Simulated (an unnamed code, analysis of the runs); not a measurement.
# Conductance against length: (C≡C)1 chain with amine ends, between Au (111) faces with adatoms, and longer members, part 2 of 5

How fast does the conductance fall as the molecule grows?

unnamed code; DFT PBE, plane waves, PAW; relaxation of a junction, electrodes held but for their tips (the session's first sound run).

So far. Step 2 (Relaxing the junction, 82 atoms, molecule oligoyne 1 …): The largest force component on a free atom ends at 0.015 eV/Å, under the limit of 0.05. The apex atoms end 6.94 Å apart, and their nearest bridge atoms lie at 2.30 Å (Au–N) and 2.30 Å (Au–N).

### Step 3. Transmission between the leads, 82 atoms, molecule oligoyne 1, amine ends, units 1

This step: DFT PBE, plane waves, PAW; transmission of a junction between electrodes (unnamed code).

The cell is now read as a scatterer between two semi-infinite leads, named by two sites one period apart. The scattering states in its self-consistent potential are matched to the leads' states at each energy. A mesh across the current samples the surface zone of the faces.

Contents of input.yaml:

```yaml
crystal:
  lattice:
    - [8.8246926292, 0.0, 0.0]
    - [4.4123463146, 7.6424079975, 0.0]
    - [0.0, 0.0, 28.0003241269]
  atoms:
    - { symbol: Au, position: [0.722222222, 0.722222222, 4.5e-09] }
    - { symbol: Au, position: [0.722222222, 0.055555556, 4.5e-09] }
    - { symbol: Au, position: [0.722222222, 0.388888889, 4.5e-09] }
    - { symbol: Au, position: [0.055555556, 0.722222222, 4.5e-09] }
    - { symbol: Au, position: [0.055555556, 0.055555556, 4.5e-09] }
    - { symbol: Au, position: [0.055555556, 0.388888889, 4.5e-09] }
    - { symbol: Au, position: [0.388888889, 0.722222222, 4.5e-09] }
    - { symbol: Au, position: [0.388888889, 0.055555556, 4.5e-09] }
    - { symbol: Au, position: [0.388888889, 0.388888889, 4.5e-09] }
    - { symbol: Au, position: [0.833333333, 0.833333333, 0.085776766] }
    - { symbol: Au, position: [0.833333333, 0.166666667, 0.085776766] }
    - { symbol: Au, position: [0.833333333, 0.5, 0.085776766] }
    - { symbol: Au, position: [0.166666667, 0.833333333, 0.085776766] }
    - { symbol: Au, position: [0.166666667, 0.166666667, 0.085776766] }
    - { symbol: Au, position: [0.166666667, 0.5, 0.085776766] }
    - { symbol: Au, position: [0.5, 0.833333333, 0.085776766] }
    - { symbol: Au, position: [0.5, 0.166666667, 0.085776766] }
    - { symbol: Au, position: [0.5, 0.5, 0.085776766] }
    - { symbol: Au, position: [0.944444444, 0.944444444, 0.1715535275] }
    - { symbol: Au, position: [0.944444444, 0.277777778, 0.1715535275] }
    - { symbol: Au, position: [0.944444444, 0.611111111, 0.1715535275] }
    - { symbol: Au, position: [0.277777778, 0.944444444, 0.1715535275] }
    - { symbol: Au, position: [0.277777778, 0.277777778, 0.1715535275] }
    - { symbol: Au, position: [0.277777778, 0.611111111, 0.1715535275] }
    - { symbol: Au, position: [0.611111111, 0.944444444, 0.1715535275] }
    - { symbol: Au, position: [0.611111111, 0.277777778, 0.1715535275] }
    - { symbol: Au, position: [0.611111111, 0.611111111, 0.1715535275] }
    - { symbol: Au, position: [0.055555556, 0.055555556, 0.2573302885] }
    - { symbol: Au, position: [0.055555556, 0.388888889, 0.2573302885] }
    - { symbol: Au, position: [0.055555556, 0.722222222, 0.2573302885] }
    - { symbol: Au, position: [0.388888889, 0.055555556, 0.2573302885] }
    - { symbol: Au, position: [0.388888889, 0.388888889, 0.2573302885] }
    - { symbol: Au, position: [0.388888889, 0.722222222, 0.2573302885] }
    - { symbol: Au, position: [0.722222222, 0.055555556, 0.2573302885] }
    - { symbol: Au, position: [0.722222222, 0.388888889, 0.2573302885] }
    - { symbol: Au, position: [0.722222222, 0.722222222, 0.2573302885] }
    - { symbol: Au, position: [0.5137046843, 0.4915094293, 0.3332931646] }
    - { symbol: "N", position: [0.3458870136, 0.5531381026, 0.4013303986] }
    - { symbol: C, position: [0.4439214439, 0.5194906593, 0.4421343033] }
    - { symbol: C, position: [0.5560785561, 0.4805093407, 0.4720889447] }
    - { symbol: "N", position: [0.6541129864, 0.4468618974, 0.5128928494] }
    - { symbol: H, position: [0.2505495503, 0.6816643503, 0.3981555371] }
    - { symbol: H, position: [0.2884206259, 0.4774698261, 0.3984167166] }
    - { symbol: H, position: [0.7115793741, 0.5225301739, 0.5158065313] }
    - { symbol: H, position: [0.7494504497, 0.3183356497, 0.5160677108] }
    - { symbol: Au, position: [0.4862953157, 0.5084905707, 0.5809300834] }
    - { symbol: Au, position: [0.277777778, 0.277777778, 0.6568929595] }
    - { symbol: Au, position: [0.277777778, 0.611111111, 0.6568929595] }
    - { symbol: Au, position: [0.277777778, 0.944444444, 0.6568929595] }
    - { symbol: Au, position: [0.611111111, 0.277777778, 0.6568929595] }
    - { symbol: Au, position: [0.611111111, 0.611111111, 0.6568929595] }
    - { symbol: Au, position: [0.611111111, 0.944444444, 0.6568929595] }
    - { symbol: Au, position: [0.944444444, 0.277777778, 0.6568929595] }
    - { symbol: Au, position: [0.944444444, 0.611111111, 0.6568929595] }
    - { symbol: Au, position: [0.944444444, 0.944444444, 0.6568929595] }
    - { symbol: Au, position: [0.388888889, 0.388888889, 0.7426697205] }
    - { symbol: Au, position: [0.388888889, 0.722222222, 0.7426697205] }
    - { symbol: Au, position: [0.388888889, 0.055555556, 0.7426697205] }
    - { symbol: Au, position: [0.722222222, 0.388888889, 0.7426697205] }
    - { symbol: Au, position: [0.722222222, 0.722222222, 0.7426697205] }
    - { symbol: Au, position: [0.722222222, 0.055555556, 0.7426697205] }
    - { symbol: Au, position: [0.055555556, 0.388888889, 0.7426697205] }
    - { symbol: Au, position: [0.055555556, 0.722222222, 0.7426697205] }
    - { symbol: Au, position: [0.055555556, 0.055555556, 0.7426697205] }
    - { symbol: Au, position: [0.5, 0.5, 0.828446482] }
    - { symbol: Au, position: [0.5, 0.833333333, 0.828446482] }
    - { symbol: Au, position: [0.5, 0.166666667, 0.828446482] }
    - { symbol: Au, position: [0.833333333, 0.5, 0.828446482] }
    - { symbol: Au, position: [0.833333333, 0.833333333, 0.828446482] }
    - { symbol: Au, position: [0.833333333, 0.166666667, 0.828446482] }
    - { symbol: Au, position: [0.166666667, 0.5, 0.828446482] }
    - { symbol: Au, position: [0.166666667, 0.833333333, 0.828446482] }
    - { symbol: Au, position: [0.166666667, 0.166666667, 0.828446482] }
    - { symbol: Au, position: [0.611111111, 0.611111111, 0.9142232435] }
    - { symbol: Au, position: [0.611111111, 0.944444444, 0.9142232435] }
    - { symbol: Au, position: [0.611111111, 0.277777778, 0.9142232435] }
    - { symbol: Au, position: [0.944444444, 0.611111111, 0.9142232435] }
    - { symbol: Au, position: [0.944444444, 0.944444444, 0.9142232435] }
    - { symbol: Au, position: [0.944444444, 0.277777778, 0.9142232435] }
    - { symbol: Au, position: [0.277777778, 0.611111111, 0.9142232435] }
    - { symbol: Au, position: [0.277777778, 0.944444444, 0.9142232435] }
    - { symbol: Au, position: [0.277777778, 0.277777778, 0.9142232435] }
kpoints:
  mp_grid: { grid: [4, 4, 1] }
scf:
  occupations: { method: fermi_dirac, width: 0.1 }
hamiltonian:
  xc: pbe
output:
  transmission: { leads: [[73, 0]], e_range: [-0.7, 0.7], de: 0.035, kmesh: [4, 4] }
  dos: { projected: true, e_range: [-5, 4] }
  write_potential: true
  write_density: true
  volumetric_format: npy
```

Started as:

```sh
dft run input.yaml --threads 16 --pin off --max-ram 61440MiB --backend cuda --events-out ev --progress --plain --runs-dir out --max-vram 78GiB
```

Numbers of over 12 decimals in the logs are rounded to 6 here.

What it wrote:

```text
[...]
Crystal: 82 atoms, lattice volume = 1888.395 Å³
Basis set: ecut = 420 eV, 36951 PW (Γ)
Bands: 857, of which v1, the nominal top of the filled ones, is band 714 counted from 1 (713 counted from 0)
Symmetry: 2 space group operations
[...]
k-points: 10 of 16
[...]
SCF iter   1: F=—  HF=-974375.497544 eV  |F-HF|=—  |Δ(HF+E_count)|=         —  Δρ=4.13e-3  dr2=1.05e1  ethr=1.77e-3  ⟨swp⟩=5.0  Hψ=29843  notcnv=0  defer=989
[...]
SCF iter   9: F=-974375.265437 eV  HF=-974375.265437 eV  |F-HF|=1.26e-8  |Δ(HF+E_count)|=   2.46e-8  Δρ=8.80e-7  dr2=2.66e-8  ethr=7.00e-12  ⟨swp⟩=13.6  Hψ=40337  notcnv=0
SCF 1 converged in 9 iterations: F = -974375.265437 eV  dr2 = 2.66e-8
[...]
transmission: 44 of 440 steps passed
transmission: 98 of 440 steps passed
[...]
transmission: 440 of 440 steps passed
[...]
SCF converged after 9 iterations
[...]
--- Transmission ---
  basis      : 595 plane waves across, 44 finite elements along
  points     : 10, standing for a mesh of 4 x 4
  on the GPU : 10 of these points
  filling    : by the input's occupations and mesh, since the crystals that have channels conduct as metals do. If one of these is a semiconductor, that mesh has misplaced its level
  energies   : 41 from -0.700000 to 0.700000 eV about the Fermi level, 0.035000 eV apart; the leads are filled to 0.000000 eV, and channels, transmission and decay are at 0.000000 eV
  crystal 0  : Au9, at the sites [73, 0], period 2.4018 Å, over 19.21 Å; its Hamiltonian steps by up to 29.0 meV: too much for a lead, lay more layers or, if its atoms are ordered, name the step of that order
    offset         : up to 0.0000 Å between an atom of the period and one for which it stands
    filled         : 0.1 meV under the level at which it is neutral
    channels       : 7.687500e0 a spin
    conductance    : 8.8215e14 S/m² at 300 K; may be off by some 0.0 % by where its bands' edges are placed, 11.5 % from the k-mesh, 0.0 % from the distance to neutral
  junction   : crystal 0 to crystal 0, -0.50 to 25.10 Å
    transmission   : 4.910688e-2 a spin
    conductance    : 5.6769e12 S/m² at 300 K (4.0158e12 on every other point, 5.6588e12 on every other energy)
    error estimate : 0.3 % from the energy spacing and 15.2 % from band edges of the leads and from resonances (wavevectors taken as independent; lower de), 59.7 % from the k-mesh, 9.0 % from the steps of its leads' Hamiltonians or their offsets (lay more layers), 0.0 % from the distance to neutral
    resistance     : 1.7502e-1 Ω µm² beyond half of each lead's own
```

Run time: 3.5 min. Hardware: 1 × NVIDIA GB200 with 16 threads of Arm Neoverse V2, shared host; peak memory 18 GiB.

In the SCF lines HF is the Harris–Foulkes energy and dr2 the Hartree energy of the density residual, in eV; the loop may stop once dr2 is under the threshold and the program's other checks hold. Hψ counts applications of the Hamiltonian.

Numbers from this step:

| Quantity | Value |
| --- | --- |
| energy at zero smearing | -974374.7885 eV |
| transmission at the energy nearest the Fermi level, one spin | 0.04911 |
| step of the lead's Hamiltonian | 29 meV |
| conductance of the junction | 0.04941 G₀ |
| conductance of the bulk lead, a 3×3 cell, mean over the mesh | 7.679 G₀ |
| channels of the bulk lead, one spin, mean over the mesh | 7.688 |

Table of transmission, one spin by energy, zero at the Fermi level:

| energy (eV) | transmission, one spin |
| --- | --- |
| -0.700 | 0.0800 |
| -0.665 | 0.0813 |
| -0.595 | 0.0861 |
| -0.560 | 0.0880 |
| -0.490 | 0.0799 |
| -0.455 | 0.0709 |
| -0.420 | 0.0635 |
| -0.350 | 0.0559 |
| -0.315 | 0.0544 |
| -0.280 | 0.0532 |
| -0.210 | 0.0515 |
| -0.175 | 0.0507 |
| -0.105 | 0.0495 |
| -0.070 | 0.0492 |
| -0.035 | 0.0490 |
| 0.000 | 0.0491 |
| 0.035 | 0.0495 |
| 0.070 | 0.0506 |
| 0.105 | 0.0518 |
| 0.175 | 0.0599 |
| 0.210 | 0.0873 |
| 0.280 | 0.0307 |
| 0.315 | 0.0251 |
| 0.350 | 0.0231 |
| 0.420 | 0.0217 |
| 0.455 | 0.0215 |
| 0.490 | 0.0213 |
| 0.560 | 0.0213 |
| 0.595 | 0.0214 |
| 0.665 | 0.0217 |
| 0.700 | 0.0219 |

Open channels of the lead, one spin against energy, zero at the Fermi level:

| energy (eV) | open channels of the lead, one spin |
| --- | --- |
| -0.700 | 5.69 |
| -0.630 | 5.81 |
| -0.560 | 5.81 |
| -0.490 | 5.81 |
| -0.420 | 6.56 |
| -0.350 | 6.56 |
| -0.315 | 7.31 |
| -0.245 | 7.69 |
| -0.175 | 7.69 |
| -0.105 | 7.69 |
| -0.035 | 7.69 |
| 0.000 | 7.69 |
| 0.035 | 7.69 |
| 0.105 | 7.69 |
| 0.175 | 7.69 |
| 0.245 | 7.31 |
| 0.315 | 7.31 |
| 0.350 | 7.31 |
| 0.420 | 7.31 |
| 0.490 | 7.31 |
| 0.560 | 7.31 |
| 0.630 | 7.31 |
| 0.700 | 7.31 |

The planar mean of the electrostatic potential energy, less the Fermi level oscillates, so the rows of the table below give means over windows of 2.41 Å about each position, cut where the curve ends. Its maxima inside the range that stand out by 2 % of the span (Å: eV): 1.3: 0.674, 3.6: 0.902, 6.0: 0.953, 8.6: 2.85, 10.4: 3.41, 11.8: 2.54, 13.9: 2.49, 15.2: 3.40, 17.1: 2.79, 19.7: 0.772, 22.0: 0.926, 24.4: 0.889, 26.8: 0.898. Its minima: 2.3: -16.1, 4.8: -16.2, 7.1: -16.0, 9.5: 2.27, 11.2: 1.49, 13.1: 2.06, 14.4: 1.51, 16.2: 2.27, 18.4: -16.0, 20.7: -16.1, 23.3: -15.8, 25.7: -16.1.

Table of planar mean of the electrostatic potential energy, less the Fermi level by z; means over each step:

z (Å), planar mean of the electrostatic potential energy, less the Fermi level (eV) and a bar from the least value:
```
     1.21       -7.9 
     3.62       -7.9 
     6.03       -7.8 
     8.44       -2.2 ################
    10.85        2.5 ##############################
    13.26        2.1 #############################
    15.67        2.7 ##############################
    18.08       -7.1 ##
    20.48       -7.8 
    22.90       -7.8 
    25.30       -7.9 
    27.72       -5.3 #######
```

By hand: the program gives 5.6769 × 10^12 S/m² over the cell's cross-section of 67.44 Å² = 6.744 × 10^-19 m², so one cell conducts 3.829 × 10^-6 S. Divided by G0 = 2e²/h = 7.748 × 10^-5 S this is 0.0494 G0, a resistance of 261 kΩ.

The conductance is 0.0494 G₀. The value hangs on where a semilocal functional puts the molecule's levels, which is known only roughly. The lead's Hamiltonian steps by 29.0 meV, which the program calls too much for a lead. The largest term of the program's error estimate is 60 %, from the k-mesh.

### Step 4. Landauer integrals, 82 atoms

This step: Landauer integrals over the computed T(E), interpolated linearly between its energies (analysis of the runs above).

Conductance and thermopower are moments of T(E) over the thermal window; sliding the window along E stands for a gate that leaves T(E) rigid.

This step gave:

* conductance at 300 K, interpolated from T(E): 0.04948 G₀
* thermopower at 300 K: -1.818 μV/K
* Lorenz number over L0: 1.025

T(E) held rigid; rough near sharp steps of T(E). The conductance at 300 K by shift of the leads' level:

| shift of the leads' level (eV) | conductance at 300 K (G₀) |
| --- | --- |
| -0.350 | 0.0571 |
| -0.300 | 0.0543 |
| -0.250 | 0.0525 |
| -0.200 | 0.0513 |
| -0.150 | 0.0503 |
| -0.100 | 0.0496 |
| -0.050 | 0.0493 |
| 0.000 | 0.0495 |
| 0.050 | 0.0505 |
| 0.100 | 0.053 |
| 0.150 | 0.0584 |
| 0.200 | 0.0626 |
| 0.250 | 0.0495 |
| 0.300 | 0.0327 |
| 0.350 | 0.0250 |

T(E) held rigid; rough near sharp steps of T(E). Thermopower at 300 K against shift of the leads' level:

| shift of the leads' level (eV) | thermopower at 300 K (μV/K) |
| --- | --- |
| -0.350 | 10.2 |
| -0.300 | 6.11 |
| -0.250 | 4.11 |
| -0.200 | 3.15 |
| -0.150 | 2.47 |
| -0.100 | 1.56 |
| -0.050 | 0.205 |
| 0.000 | -1.82 |
| 0.050 | -5.03 |
| 0.100 | -10.1 |
| 0.150 | -12.9 |
| 0.200 | 8.80 |
| 0.250 | 48.1 |
| 0.300 | 52.8 |
| 0.350 | 28.5 |

The two levels move by half the bias each and T(E) is held rigid. Current from the zero-bias T(E) against bias:

| bias (V) | current from the zero-bias T(E) (μA) |
| --- | --- |
| 0.000 | 0 |
| 0.100 | 0.384 |
| 0.200 | 0.776 |
| 0.300 | 1.18 |
| 0.400 | 1.62 |
| 0.500 | 2.04 |
| 0.600 | 2.40 |
| 0.700 | 2.73 |
| 0.800 | 3.05 |

By hand, Mott's formula: S = −(π²k²T/3e) d ln T/dE, and π²k²T/3e = 7.33 μV/K × eV at 300 K. The computed T is 0.0492 at -0.070 eV and 0.0506 at +0.070 eV, so d ln T/dE ≈ 0.202 per eV and S ≈ -1.48 μV/K, against -1.82 from the integrals.

The thermopower is -1.82 μV/K. The Lorenz ratio is 1.02, where the Wiedemann-Franz law gives 1. These values rest on a semilocal level alignment and on the mesh across the current. Moving the level by up to 0.1 eV either way gives -10 to 1.6 μV/K.

[end of part 2 of 5]

[Logs are printed without paths, hosts, clocks, repeated set-up lines and the standing remarks that a program may print on its own settings, such as how far it seeks lower states.]

[Hosts, paths, dates, database ids (printed as entryN), source tags and the programs' standing remarks are cut or masked in the printed files.]
